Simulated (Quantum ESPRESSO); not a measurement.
# Si (2H polytype, cell built by hand): band edges, effective masses and transport, part 3 of 5

Aim: where do the bands of Si (2H polytype, cell built by hand) have their extrema, how heavy are electrons and holes, and what Seebeck coefficient follows?

Quantum ESPRESSO 7.5; DFT PBEsol, scalar-relativistic, plane waves, GBRV ultrasoft pseudopotentials.

So far, gap on the ground-state mesh (eV): step 2 (a first look on a coarse mesh) 0.249; step 3 (relaxation) 0.336. The relaxed cell has a = 3.824, c = 6.323 Å (conventional setting).

This is not the structure that Si takes at ambient pressure and room temperature (diamond type); it is a model or a phase of other conditions.

## Step 4: Ground state

The self-consistent density of the unstrained cell, on which its band runs build.

scf.in

```
 &control
    calculation='scf',
    prefix='x',
    outdir='./tmp',
    pseudo_dir='./pseudo',
    tprnfor=.true.,
    tstress=.true.,
 /
 &system
    ibrav=0,
    nat=4,
    ntyp=1,
    ecutwfc=40.0,
    ecutrho=240.0,
    occupations='smearing',
    smearing='gaussian',
    degauss=0.002,
 /
 &electrons
    conv_thr=1.0d-12,
    mixing_beta=0.7,
    electron_maxstep=100,
 /
ATOMIC_SPECIES
 Si     28.0850  Si.upf
CELL_PARAMETERS angstrom
     3.823962164    0.000000000    0.000000000
    -1.911981082    3.311648377    0.000000000
     0.000000000    0.000000000    6.322535028
ATOMIC_POSITIONS crystal
 Si     0.333333333   0.666666667   0.562997331
 Si     0.666666667   0.333333333   0.062997331
 Si     0.333333333   0.666666667   0.937002669
 Si     0.666666667   0.333333333   0.437002669
K_POINTS automatic
 9 9 6 0 0 0
```

The run is started by

```bash
$ OMP_NUM_THREADS=1 mpirun -n 4 pw.x -nk 4 -in scf.in > scf.out
```

The program printed:

```text
[banner, memory and clock lines left out]
Program PWSCF v.7.5

     Message from routine setup:
     using ibrav=0 with symmetry is DISCOURAGED, use correct ibrav instead

     G-vector sticks info

     bravais-lattice index     =            0
     lattice parameter (alat)  =       7.2262  a.u.
     unit-cell volume          =     540.3133 (a.u.)^3
     number of atoms/cell      =            4
     number of atomic types    =            1
     number of electrons       =        16.00
     number of Kohn-Sham states=           12
     kinetic-energy cutoff     =      40.0000  Ry
     charge density cutoff     =     240.0000  Ry
     scf convergence threshold =      1.0E-12
     mixing beta               =       0.7000
     number of iterations used =            8  plain     mixing
     Exchange-correlation= SLA  PW   PSX  PSC
                           (   1   4  10   8   0   0   0)

     celldm(1)=   7.226241  celldm(2)=   0.000000  celldm(3)=   0.000000
     celldm(4)=   0.000000  celldm(5)=   0.000000  celldm(6)=   0.000000

     crystal axes: (cart. coord. in units of alat)
               a(1) = (   1.000000   0.000000   0.000000 )
               a(2) = (  -0.500000   0.866025   0.000000 )
               a(3) = (   0.000000   0.000000   1.653399 )

     reciprocal axes: (cart. coord. in units 2 pi/alat)
               b(1) = (  1.000000  0.577350 -0.000000 )
               b(2) = (  0.000000  1.154701  0.000000 )
               b(3) = (  0.000000 -0.000000  0.604815 )

     PseudoPot. # 1 for Si read from file:
     ./pseudo/Si.upf
     Pseudo is Ultrasoft + core correction, Zval =  4.0
     Using radial grid of  899 points,  6 beta functions with:
                l(1) =   0
                l(2) =   0
                l(3) =   1
                l(4) =   1
                l(5) =   2
                l(6) =   2
     Q(r) pseudized with  8 coefficients,  rinner =    0.900   0.900   0.900
                                                       0.900   0.900

     atomic species   valence    mass     pseudopotential
     Si                4.00    28.08500     Si( 1.00)

     24 Sym. Ops., with inversion, found (12 have fractional translation)

   Cartesian axes

     site n.     atom                  positions (alat units)
         1        Si     tau(   1) = (  -0.0000000   0.5773503   0.9308592  )
         2        Si     tau(   2) = (   0.5000000   0.2886751   0.1041597  )
         3        Si     tau(   3) = (  -0.0000000   0.5773503   1.5492392  )
         4        Si     tau(   4) = (   0.5000000   0.2886751   0.7225398  )

     number of k points=    48  Gaussian smearing, width (Ry)=  0.0020
                       cart. coord. in units 2pi/alat
        k(    1) = (   0.0000000   0.0000000   0.0000000), wk =   0.0041152
        k(    2) = (   0.0000000   0.0000000   0.1008025), wk =   0.0082305
        k(    3) = (   0.0000000   0.0000000   0.2016049), wk =   0.0082305
        k(    4) = (   0.0000000   0.0000000  -0.3024074), wk =   0.0041152
        k(    5) = (   0.0000000   0.1283001   0.0000000), wk =   0.0246914
        k(    6) = (   0.0000000   0.1283001   0.1008025), wk =   0.0493827
        k(    7) = (   0.0000000   0.1283001   0.2016049), wk =   0.0493827
        k(    8) = (   0.0000000   0.1283001  -0.3024074), wk =   0.0246914
        k(    9) = (   0.0000000   0.2566001   0.0000000), wk =   0.0246914
        k(   10) = (   0.0000000   0.2566001   0.1008025), wk =   0.0493827
        k(   11) = (   0.0000000   0.2566001   0.2016049), wk =   0.0493827
        k(   12) = (   0.0000000   0.2566001  -0.3024074), wk =   0.0246914
        k(   13) = (   0.0000000   0.3849002   0.0000000), wk =   0.0246914
        k(   14) = (   0.0000000   0.3849002   0.1008025), wk =   0.0493827
        k(   15) = (   0.0000000   0.3849002   0.2016049), wk =   0.0493827
        k(   16) = (   0.0000000   0.3849002  -0.3024074), wk =   0.0246914
[...]
k(   41) = (   0.2222222   0.5132002   0.0000000), wk =   0.0493827
        k(   42) = (   0.2222222   0.5132002   0.1008025), wk =   0.0987654
        k(   43) = (   0.2222222   0.5132002   0.2016049), wk =   0.0987654
        k(   44) = (   0.2222222   0.5132002  -0.3024074), wk =   0.0493827
        k(   45) = (   0.3333333   0.5773503   0.0000000), wk =   0.0082305
        k(   46) = (   0.3333333   0.5773503   0.1008025), wk =   0.0164609
        k(   47) = (   0.3333333   0.5773503   0.2016049), wk =   0.0164609
        k(   48) = (   0.3333333   0.5773503  -0.3024074), wk =   0.0082305

     Dense  grid:    33941 G-vectors     FFT dimensions: (  36,  36,  60)

     Smooth grid:    18511 G-vectors     FFT dimensions: (  30,  30,  50)

     Initial potential from superposition of free atoms

     starting charge      15.9974, renormalised to      16.0000
     Starting wfcs are   16 randomized atomic wfcs

     per-process dynamical memory:    29.7 Mb

     Self-consistent Calculation

     iteration #  1     ecut=    40.00 Ry     beta= 0.70
     Davidson diagonalization with overlap
     ethr =  1.00E-02,  avg # of iterations =  3.0

     Threshold (ethr) on eigenvalues was too large:
     Diagonalizing with lowered threshold

     Davidson diagonalization with overlap
     ethr =  6.42E-04,  avg # of iterations =  1.7

     total energy              =     -38.23094133 Ry
     estimated scf accuracy    <       0.10924750 Ry

     iteration #  2     ecut=    40.00 Ry     beta= 0.70
     Davidson diagonalization with overlap
     ethr =  6.83E-04,  avg # of iterations =  1.0

     total energy              =     -38.23643223 Ry
     estimated scf accuracy    <       0.00361858 Ry

     iteration #  3     ecut=    40.00 Ry     beta= 0.70
     Davidson diagonalization with overlap
     ethr =  2.26E-05,  avg # of iterations =  5.2

     total energy              =     -38.23698765 Ry
     estimated scf accuracy    <       0.00007547 Ry

     iteration #  4     ecut=    40.00 Ry     beta= 0.70
     Davidson diagonalization with overlap
     ethr =  4.72E-07,  avg # of iterations =  6.2

     total energy              =     -38.23706151 Ry
     estimated scf accuracy    <       0.00000117 Ry

     iteration #  5     ecut=    40.00 Ry     beta= 0.70
     Davidson diagonalization with overlap
     ethr =  7.34E-09,  avg # of iterations =  3.8

     total energy              =     -38.23706255 Ry
     estimated scf accuracy    <       0.00000007 Ry

     iteration #  6     ecut=    40.00 Ry     beta= 0.70
     Davidson diagonalization with overlap
     ethr =  4.14E-10,  avg # of iterations =  2.1

     total energy              =     -38.23706256 Ry
     estimated scf accuracy    <          6.3E-09 Ry

     iteration #  7     ecut=    40.00 Ry     beta= 0.70
     Davidson diagonalization with overlap
     ethr =  3.91E-11,  avg # of iterations =  2.4

     total energy              =     -38.23706256 Ry
     estimated scf accuracy    <          2.3E-11 Ry

     iteration #  8     ecut=    40.00 Ry     beta= 0.70
     Davidson diagonalization with overlap
     ethr =  1.45E-13,  avg # of iterations =  5.6

     total energy              =     -38.23706256 Ry
     estimated scf accuracy    <          3.5E-12 Ry

     iteration #  9     ecut=    40.00 Ry     beta= 0.70
     Davidson diagonalization with overlap
     ethr =  1.00E-13,  avg # of iterations =  1.0

     End of self-consistent calculation

          k = 0.0000 0.0000 0.0000 (  2311 PWs)   bands (ev):

    -5.8540  -3.5439  -0.8807   4.8741   4.8741   6.0515   6.4093   6.4093
     7.3803   8.3598   8.3598   8.7034

          k = 0.0000 0.0000 0.1008 (  2322 PWs)   bands (ev):

    -5.7636  -3.8735  -0.3811   4.9443   4.9443   5.1841   6.2392   6.2392
     7.4714   8.5109   8.5109   9.0109

          k = 0.0000 0.0000 0.2016 (  2316 PWs)   bands (ev):

    -5.4953  -4.4877   0.7381   3.6677   5.1495   5.1495   5.8656   5.8656
     7.7393   8.6753   8.8710   8.8710

          k = 0.0000 0.0000-0.3024 (  2364 PWs)   bands (ev):

    -5.0600  -5.0600   2.1334   2.1334   5.4709   5.4709   5.4709   5.4709
     8.1623   8.1623   9.3396   9.3396

          k = 0.0000 0.1283 0.0000 (  2311 PWs)   bands (ev):

    -5.7093  -3.3964  -0.8020   3.7781   4.5848   5.4009   5.8336   6.1496
     7.8303   8.7901   8.8355   8.8411

          k = 0.0000 0.1283 0.1008 (  2319 PWs)   bands (ev):

    -5.6190  -3.7287  -0.3059   3.8616   4.6566   4.8075   5.6095   5.9793
     7.8496   8.7771   8.9575   9.3026

          k = 0.0000 0.1283 0.2016 (  2322 PWs)   bands (ev):

    -5.3512  -4.3444   0.7930   3.5542   4.1144   4.8665   5.0498   5.5997
     8.1381   9.0267   9.1604   9.3544

          k = 0.0000 0.1283-0.3024 (  2314 PWs)   bands (ev):

    -4.9165  -4.9165   2.1377   2.1377   4.5170   4.5170   5.1957   5.1957
     8.5790   8.5790   9.5522   9.5522

          k = 0.0000 0.2566 0.0000 (  2303 PWs)   bands (ev):

    -5.2822  -2.9598  -0.6671   2.2224   3.6687   4.0437   5.1941   5.6469
     7.4632   9.2464   9.4583   9.5211

          k = 0.0000 0.2566 0.1008 (  2304 PWs)   bands (ev):

    -5.1925  -3.3027  -0.2022   2.3482   3.3129   4.1173   5.1687   5.4748
     7.3491   8.8786   9.2143   9.7089

          k = 0.0000 0.2566 0.2016 (  2307 PWs)   bands (ev):

    -4.9263  -3.9232   0.7456   2.5766   2.7742   4.3330   4.4991   5.0867
     7.4976   8.6164   9.2466  10.3009

          k = 0.0000 0.2566-0.3024 (  2306 PWs)   bands (ev):

    -4.4939  -4.4939   1.7333   1.7333   3.5049   3.5049   4.6715   4.6715
     8.0053   8.0053  10.1131  10.1131

          k = 0.0000 0.3849 0.0000 (  2306 PWs)   bands (ev):

    -4.6043  -2.2608  -0.9786   1.4180   1.9911   3.5912   4.2990   5.2173
     7.0333   9.0062   9.5455   9.5755

          k = 0.0000 0.3849 0.1008 (  2300 PWs)   bands (ev):

    -4.5162  -2.6394  -0.6409   1.6449   1.7430   3.6659   4.5301   5.0431
     7.0327   8.3133   8.9161   9.9035

          k = 0.0000 0.3849 0.2016 (  2312 PWs)   bands (ev):

    -4.2546  -3.2670  -0.0948   1.0822   2.4955   3.8847   4.4823   4.6497
     7.0060   8.0275   8.3692  10.2305

          k = 0.0000 0.3849-0.3024 (  2316 PWs)   bands (ev):

    -3.8298  -3.8298   0.4721   0.4721   3.5697   3.5697   4.2282   4.2282
     7.4720   7.4720   9.0065   9.0065

          k = 0.0000 0.5132 0.0000 (  2298 PWs)   bands (ev):

[...]
k = 0.0000 0.5132 0.1008 (  2307 PWs)   bands (ev):

[...]
k = 0.0000 0.5132 0.2016 (  2312 PWs)   bands (ev):

[...]
k = 0.0000 0.5132-0.3024 (  2326 PWs)   bands (ev):

[...]
k = 0.1111 0.1925 0.0000 (  2309 PWs)   bands (ev):

[...]
k = 0.1111 0.1925-0.3024 (  2324 PWs)   bands (ev):

[...]
k = 0.1111 0.3208-0.3024 (  2314 PWs)   bands (ev):

[...]
k = 0.1111 0.4491-0.3024 (  2310 PWs)   bands (ev):

[...]
k = 0.1111 0.5774-0.3024 (  2298 PWs)   bands (ev):

[...]
k = 0.2222 0.3849 0.1008 (  2310 PWs)   bands (ev):

[...]
k = 0.2222 0.3849 0.2016 (  2303 PWs)   bands (ev):

[...]
k = 0.2222 0.3849-0.3024 (  2298 PWs)   bands (ev):

[...]
k = 0.2222 0.5132 0.0000 (  2312 PWs)   bands (ev):

    -3.4173  -2.0032  -1.0082   0.5550   1.4832   2.2349   3.3604   3.4490
     7.4707   9.6927  11.0217  11.1642

          k = 0.2222 0.5132 0.1008 (  2314 PWs)   bands (ev):

    -3.3372  -2.0603  -1.1019   0.2802   1.6027   2.5779   3.2297   3.7145
     7.8328   9.4076   9.7959  10.6941

          k = 0.2222 0.5132 0.2016 (  2306 PWs)   bands (ev):

    -3.1037  -2.3334  -1.0697  -0.2537   1.8780   2.7588   3.4152   4.3214
     7.9851   8.7934   9.2894  10.0070

          k = 0.2222 0.5132-0.3024 (  2302 PWs)   bands (ev):

    -2.7433  -2.7433  -0.7493  -0.7493   2.2744   2.2744   4.2545   4.2545
     7.9258   7.9258  10.1398  10.1398

          k = 0.3333 0.5774 0.0000 (  2301 PWs)   bands (ev):

    -2.6704  -2.6704  -0.1929  -0.1929   1.1307   2.7681   2.7681   3.0181
     7.0954  11.7605  11.7605  11.9878

          k = 0.3333 0.5774 0.1008 (  2328 PWs)   bands (ev):

    -2.6113  -2.6113  -0.4262  -0.4262   1.2132   2.7994   3.1414   3.1414
     7.5000  10.0800  10.0800  12.1953

          k = 0.3333 0.5774 0.2016 (  2316 PWs)   bands (ev):

    -2.4669  -2.4669  -0.8444  -0.8444   1.4561   2.3275   3.9223   3.9223
     8.5251   8.5842   8.5842  11.3320

          k = 0.3333 0.5774-0.3024 (  2292 PWs)   bands (ev):

    -2.3727  -2.3727  -1.0523  -1.0523   1.8422   1.8422   4.3931   4.3931
     7.8938   7.8938   9.9062   9.9062

     the Fermi energy is     6.5843 ev

!    total energy              =     -38.23706256 Ry
     estimated scf accuracy    <          1.9E-13 Ry
     smearing contrib. (-TS)   =      -0.00000000 Ry
     internal energy E=F+TS    =     -38.23706256 Ry

     The total energy is F=E-TS. E is the sum of the following terms:
     one-electron contribution =      10.13838025 Ry
     hartree contribution      =       2.23074040 Ry
     xc contribution           =     -17.05524285 Ry
     ewald contribution        =     -33.55094035 Ry

     convergence has been achieved in   9 iterations

     Forces acting on atoms (cartesian axes, Ry/au):

     atom    1 type  1   force =     0.00000000    0.00000000   -0.00000269
     atom    2 type  1   force =     0.00000000    0.00000000   -0.00000269
     atom    3 type  1   force =     0.00000000    0.00000000    0.00000269
     atom    4 type  1   force =    -0.00000000    0.00000000    0.00000269

     Total force =     0.000005     Total SCF correction =     0.000000

     Computing stress (Cartesian axis) and pressure

          total   stress  (Ry/bohr**3)                   (kbar)     P=       -0.02
  -0.00000015  -0.00000000   0.00000000           -0.02       -0.00        0.00
  -0.00000000  -0.00000015   0.00000000           -0.00       -0.02        0.00
   0.00000000   0.00000000  -0.00000016            0.00        0.00       -0.02

     XML data file, charge density, pseudopotentials, collected wavefunctions
```

It took 7.6 s on 4 MPI ranks of Intel Xeon Platinum 8488C (Sapphire Rapids), shared host; peak memory 0.09 GiB.

At this level the gap is 0.34 eV on the k-mesh of the self-consistent run, which can miss the band edges.

(Part 3 of 5 ends here.)

[Launcher and loader lines and one remark on files are left out of these logs.]

[Logs are printed without paths, hosts, clocks, repeated set-up lines and the standing remarks that a program may print on its own settings, such as how far it seeks lower states.]

[Hosts, paths, dates, database ids (printed as entryN), source tags and the programs' standing remarks are cut or masked in the printed files.]
